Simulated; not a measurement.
The compound is VS2 (1T sheet).

The cell holds 3 atoms: 1 V and 2 S. Cell: a = 3.098 Å, b = 3.098 Å, c = 29.382 Å, α = 90.0°, β = 90.0°, γ = 120.0°. Vacuum lies along c.

```xyz
3
Lattice="0.0000 2.1907 2.1907 2.1907 -2.1907 0.0000 16.9635 16.9635 -16.9635" Properties=species:S:1:pos:R:3
V     5.4244    5.4244   -5.4244
S     7.7266    5.5360   -5.5360
S     5.3129    5.3129   -3.1223
```

The structure was relaxed with LDA. The structure was generated from a model, not taken from a measurement. The runs that relaxed it are not among those shown. The program's search for lower electronic states was switched off, so nothing shows that the state found is the lowest. PAW set soft_2, made with PBE.

A constrained-RPA run (non-magnetic LDA; V t2g + anion p, bands v7 to c2, 6×6×1 mesh, medium accuracy) builds 9 functions on bands 8.2 eV wide, with 13.0 electrons in the window. The bare on-site interaction is 17.3 eV and the bare J 0.62 eV.

**Question.** Estimate U, U′ and J.

On the V t2g shell, U = 5.05 eV (29 % of the bare value), U′ = 4.06 eV, J = 0.49 eV.

The parent state is non-magnetic and the interaction static (zero frequency); U depends on the window and the orbitals, so it belongs to this model alone. A window that holds the anion p bands defines a model with explicit ligands; its U belongs to that model and is not the U of DFT+U.

Measured cost: 93 s on 8 threads of Arm Neoverse V2, shared host (SCF and constrained RPA, LDA, VS2, 3 atoms, k-mesh 9×9×1, cutoff 420 eV, screening k-mesh 6×6×1).

[Paths, hosts, dates, memory and timing lines, banners, echoed tables and standing remarks are left out of the program output.]

[Logs are printed without paths, hosts, clocks, repeated set-up lines and the standing remarks that a program may print on its own settings, such as how far it seeks lower states.]

[Runs of the session that timed out or met a known fault of the program may be left out.]

[Hosts, paths, dates, database ids (printed as entryN), source tags and the programs' standing remarks are cut or masked in the printed files.]
